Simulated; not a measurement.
# MgGaSiH (built on the sites of a database entry of SrGaSiH): phonon inputs changed

Wanted: the effect of changed and faulty phonon settings on MgGaSiH (built on the sites of a database entry of SrGaSiH).

Calculated with an electronic-structure code; DFT PBEsol, scalar-relativistic, plane waves, PAW.

Most raw output is cut from this account.

The structure was built from a prototype and need not be the compound's stable phase.

### 1. Starting point

It takes space group P3m1 (No. 156, trigonal). Conventional cell: a = 3.909 Å, b = 3.909 Å, c = 4.673 Å, α = 90.00°, β = 90.00°, γ = 120.00°. Nearest to Mg lie 3 H at 2.29 Å and 3 Si at 2.87 Å. Nearest to Ga lie 1 H at 1.69 Å and 3 Si at 2.40 Å. Si has 3 Ga at 2.40 Å and 3 Mg at 2.87 Å nearest. Nearest to H lie 1 Ga at 1.69 Å. Farther neighbours are not listed.

### 2. Zone-centre response

The cell comes from relaxations at this level that are not shown. The zone centre comes first: it holds the modes that light can see, as far as symmetry allows. No field response is asked, since the mesh shows no gap.

Contents of input.yaml:

```yaml
crystal:
  lattice:
    - [3.908604805, -3.1356e-06, 0.0]
    - [-1.954299687, 3.3849526223, 0.0]
    - [0.0, 0.0, 4.6734260743]
  atoms:
    - { symbol: Mg, position: [0.0, 0.0, 0.0131644992] }
    - { symbol: Ga, position: [0.6666666667, 0.3333333333, 0.5653040007] }
    - { symbol: Si, position: [0.3333333333, 0.6666666667, 0.3909413631] }
    - { symbol: H, position: [0.6666666667, 0.3333333333, 0.9274901371] }
kpoints:
  mp_grid: { grid: [12, 12, 8] }
hamiltonian:
  xc: pbesol
scf:
  occupations: { method: methfessel_paxton, width: 0.15 }
output:
  eigenvalues: true
phonons:
  method: dfpt
```

Run with:

```sh
$ dft run input.yaml --threads 4 --pin off --max-ram 7168MiB --backend cpu --events-out ev --progress --plain --runs-dir out
```

Run time: 89 s. Hardware: 4 threads of Arm Neoverse V1, shared host; peak memory 1.3 GiB.

This step gave:

```yaml
volume_per_atom: 15.46 Å³
gap_on_the_k_mesh: 0 eV
sum_rule_residual_before_enforcement: 6.09e-5 eV/Å²
point_group: 3m
highest_optical_mode_at_the_zone_centre_no_lo_to_term: 1341 cm⁻¹
lowest_optical_zone_centre_mode: 110.4 cm⁻¹
```

Patterns of degenerate modes are one choice out of their space. The modes at Γ (shares of kinetic energy by element, %):

```csv
mode,frequency (cm⁻¹),symmetry,Mg %,Ga %,Si %,H %
1,0.0,acoustic,20,57,23,1
2,0.0,acoustic,20,57,23,1
3,0.0,acoustic,20,57,23,1
4,110.4,E,80,15,4,0
5,110.4,E,80,15,4,0
6,150.5,A1,79,19,2,0
7,230.2,A1,1,24,75,0
8,318.4,E,0,28,67,5
9,318.4,E,0,28,67,5
10,446.3,E,0,0,6,94
11,446.3,E,0,0,6,94
12,1341.0,A1,0,1,0,99
```

Displacements in mode 5 (110.4 cm⁻¹), the largest set to 1:
```
Mg1 -0.95  1.00  0.00
Ga2  0.24 -0.26  0.00
Si3  0.21 -0.22  0.00
H4   0.22 -0.23  0.00
```

Displacements in mode 7 (230.2 cm⁻¹), the largest set to 1:
```
Mg1  0.00  0.00 -0.13
Ga2  0.00  0.00 -0.35
Si3  0.00  0.00  1.00
H4   0.00  0.00 -0.08
```

Before it was imposed, the acoustic sum rule was missed by 6.1e-5 eV/Å². Small misses are needed for a sound result but don't prove that mesh and cutoff are converged. The lowest optical mode is real, 110 cm⁻¹.

### 3. The dispersion

Stability and thermal properties need the whole zone. Linear response on a 3×3×2 q mesh gives force constants as far as a supercell of that size would.

Edit input.yaml of step 2 so:

```diff
@@ -20 +20,9 @@
   method: dfpt
+  qmesh: [3, 3, 2]
+  temperatures: { t_max: 1000, t_step: 50 }
+  qpath:
+    path:
+      - [[0.0, 0.0, 0.0], [0.5, 0.0, 0.0], [0.33333333, 0.33333333, 0.0], [0.0, 0.0, 0.0], [0.0, 0.0, 0.5], [0.5, 0.0, 0.5], [0.33333333, 0.33333333, 0.5], [0.0, 0.0, 0.5]]
+      - [[0.5, 0.0, 0.5], [0.5, 0.0, 0.0]]
+      - [[0.33333333, 0.33333333, 0.5], [0.33333333, 0.33333333, 0.0]]
+    npoints: 10
```

It took 21 min on 4 threads; peak memory 2.9 GiB; 83 min of CPU time.

Numbers from this step:

- sum-rule residual before enforcement: 1.88e-5 eV/Å²
- lowest frequency on the path: -402.3 cm⁻¹
- highest frequency on the path or at a solved wavevector: 1398 cm⁻¹
- lowest mode on the q mesh (acoustic modes at Γ apart): -402.3 cm⁻¹

Frequencies (cm⁻¹) solved at each irreducible wavevector; negative means imaginary. Frequencies by wavevector, by row:

| q in reciprocal lattice units | star | mode 1 | mode 2 | mode 3 | mode 4 | mode 10 | mode 11 | mode 12 |
| --- | --- | --- | --- | --- | --- | --- | --- | --- |
| 0 0 0 | 1 | 0 | 0 | 0 | 110.4 | 446.3 | 446.3 | 1341 |
| 0 0 -0.5 | 1 | 61.6 | 61.6 | 103.2 | 103.2 | 482.1 | 482.1 | 1398 |
| 0 0.3333 0 | 6 | -24.6 | 74.5 | 84 | 93.6 | 416 | 526.8 | 1372 |
| 0 0.3333 -0.5 | 6 | -35.1 | 33.6 | 69.9 | 121.2 | 472.6 | 492.3 | 1336 |
| 0.3333 0.3333 0 | 2 | -402.3 | 47.3 | 74.8 | 89.8 | 383.4 | 541.8 | 1379 |
| 0.3333 0.3333 -0.5 | 2 | -49 | 44.9 | 107.8 | 111.5 | 440.7 | 498.6 | 1312 |

Symmetry leaves 6 wavevectors to solve. The lowest mode among them, the acoustic zeros apart, lies at q = (0.333, 0.333, 0) and is imaginary, 402.3i cm⁻¹, so the energy falls along it.

### 4. Test: a typed displacement of 0.3 Å

The change under test: a typed displacement of 0.3 Å. A short step drowns in force noise and a long one picks up anharmonic terms. Against the base run the input also has finite displacements, to which this key belongs, in place of linear response, in the unit cell and a cap on SCF iterations.

input.yaml, the sections that differ from step 3:

```yaml
scf:
  occupations: { method: methfessel_paxton, width: 0.15 }
  max_iter: 80
phonons:
  method: fd
  supercell: [1, 1, 1]
  amplitude: 0.3
# crystal, kpoints, hamiltonian, output: as in step 3
```

It took 60 s on 4 threads; peak memory 0.7 GiB.

The run was cut off at the time limit after its SCF cycle had converged; no result of it is taken.

The program's message: “Warning: RAYON”

The fault put into the input: a displacement far too long.

### 5. Test: Gaussian smearing 0.3 eV

The change under test: Gaussian smearing 0.3 eV. Smearing changes how the states near the Fermi level or the gap screen a displacement. Against the base run the input also has a 2×2×2 q mesh.

input.yaml, the sections that differ from step 4:

```yaml
scf:
  occupations: { method: gaussian, width: 0.3 }
phonons:
  method: dfpt
  qmesh: [2, 2, 2]
  temperatures: { t_max: 1000, t_step: 50 }
  qpath:
    path:
      - [[0.0, 0.0, 0.0], [0.5, 0.0, 0.0], [0.33333333, 0.33333333, 0.0], [0.0, 0.0, 0.0], [0.0, 0.0, 0.5], [0.5, 0.0, 0.5], [0.33333333, 0.33333333, 0.5], [0.0, 0.0, 0.5]]
      - [[0.5, 0.0, 0.5], [0.5, 0.0, 0.0]]
      - [[0.33333333, 0.33333333, 0.5], [0.33333333, 0.33333333, 0.0]]
    npoints: 10
# crystal, kpoints, hamiltonian, output: as in step 4
```

It took 3.6 min on 4 threads; peak memory 1.7 GiB.

The run was cut off at the time limit after its SCF cycle had converged; no result of it is taken.

The program's message: “Warning: rende”

### 6. Test: response accuracy low

The change under test: response accuracy low. The key sets when the response loops end. Against the base run the input also has a 2×2×2 q mesh.

Edit input.yaml of step 5 so:

```diff
@@ -15,3 +15,3 @@
 scf:
-  occupations: { method: gaussian, width: 0.3 }
+  occupations: { method: methfessel_paxton, width: 0.15 }
 output:
@@ -28 +28,2 @@
     npoints: 10
+  response_accuracy: low
```

Wall time 3.6 min (4 threads); peak memory 1.7 GiB.

The run was cut off at the time limit after its SCF cycle had converged; no result of it is taken.

The program's message: “Warning: rende”

### 7. What came out

- highest optical mode at the zone centre (no LO-TO term), base: 1341 cm⁻¹
- lowest optical zone-centre mode, base: 110 cm⁻¹

In words: With a typed displacement of 0.3 Å the run was stopped at its time limit after 60 s, which says nothing on the setting. With Gaussian smearing 0.3 eV the run was stopped at its time limit after 217 s, which says nothing on the setting. With response accuracy low the run was stopped at its time limit after 217 s, which says nothing on the setting. The base run itself has imaginary modes: it ran to its end, but the structure is not a minimum. With no gap, or one that is small against the smearing, the frequencies hang on the k mesh and the smearing, most of all near Kohn anomalies. A phonon run warned that its eigensolver left some bands unconverged in a pass. The starting cell was built on a prototype and not taken from a measurement, so the phase need not exist. These are harmonic frequencies at zero temperature: anharmonic shifts, linewidths and thermal expansion are left out.

[Logs are printed without paths, hosts, clocks, repeated set-up lines and the standing remarks that a program may print on its own settings, such as how far it seeks lower states.]

[Hosts, paths, dates, database ids (printed as entryN), source tags and the programs' standing remarks are cut or masked in the printed files.]
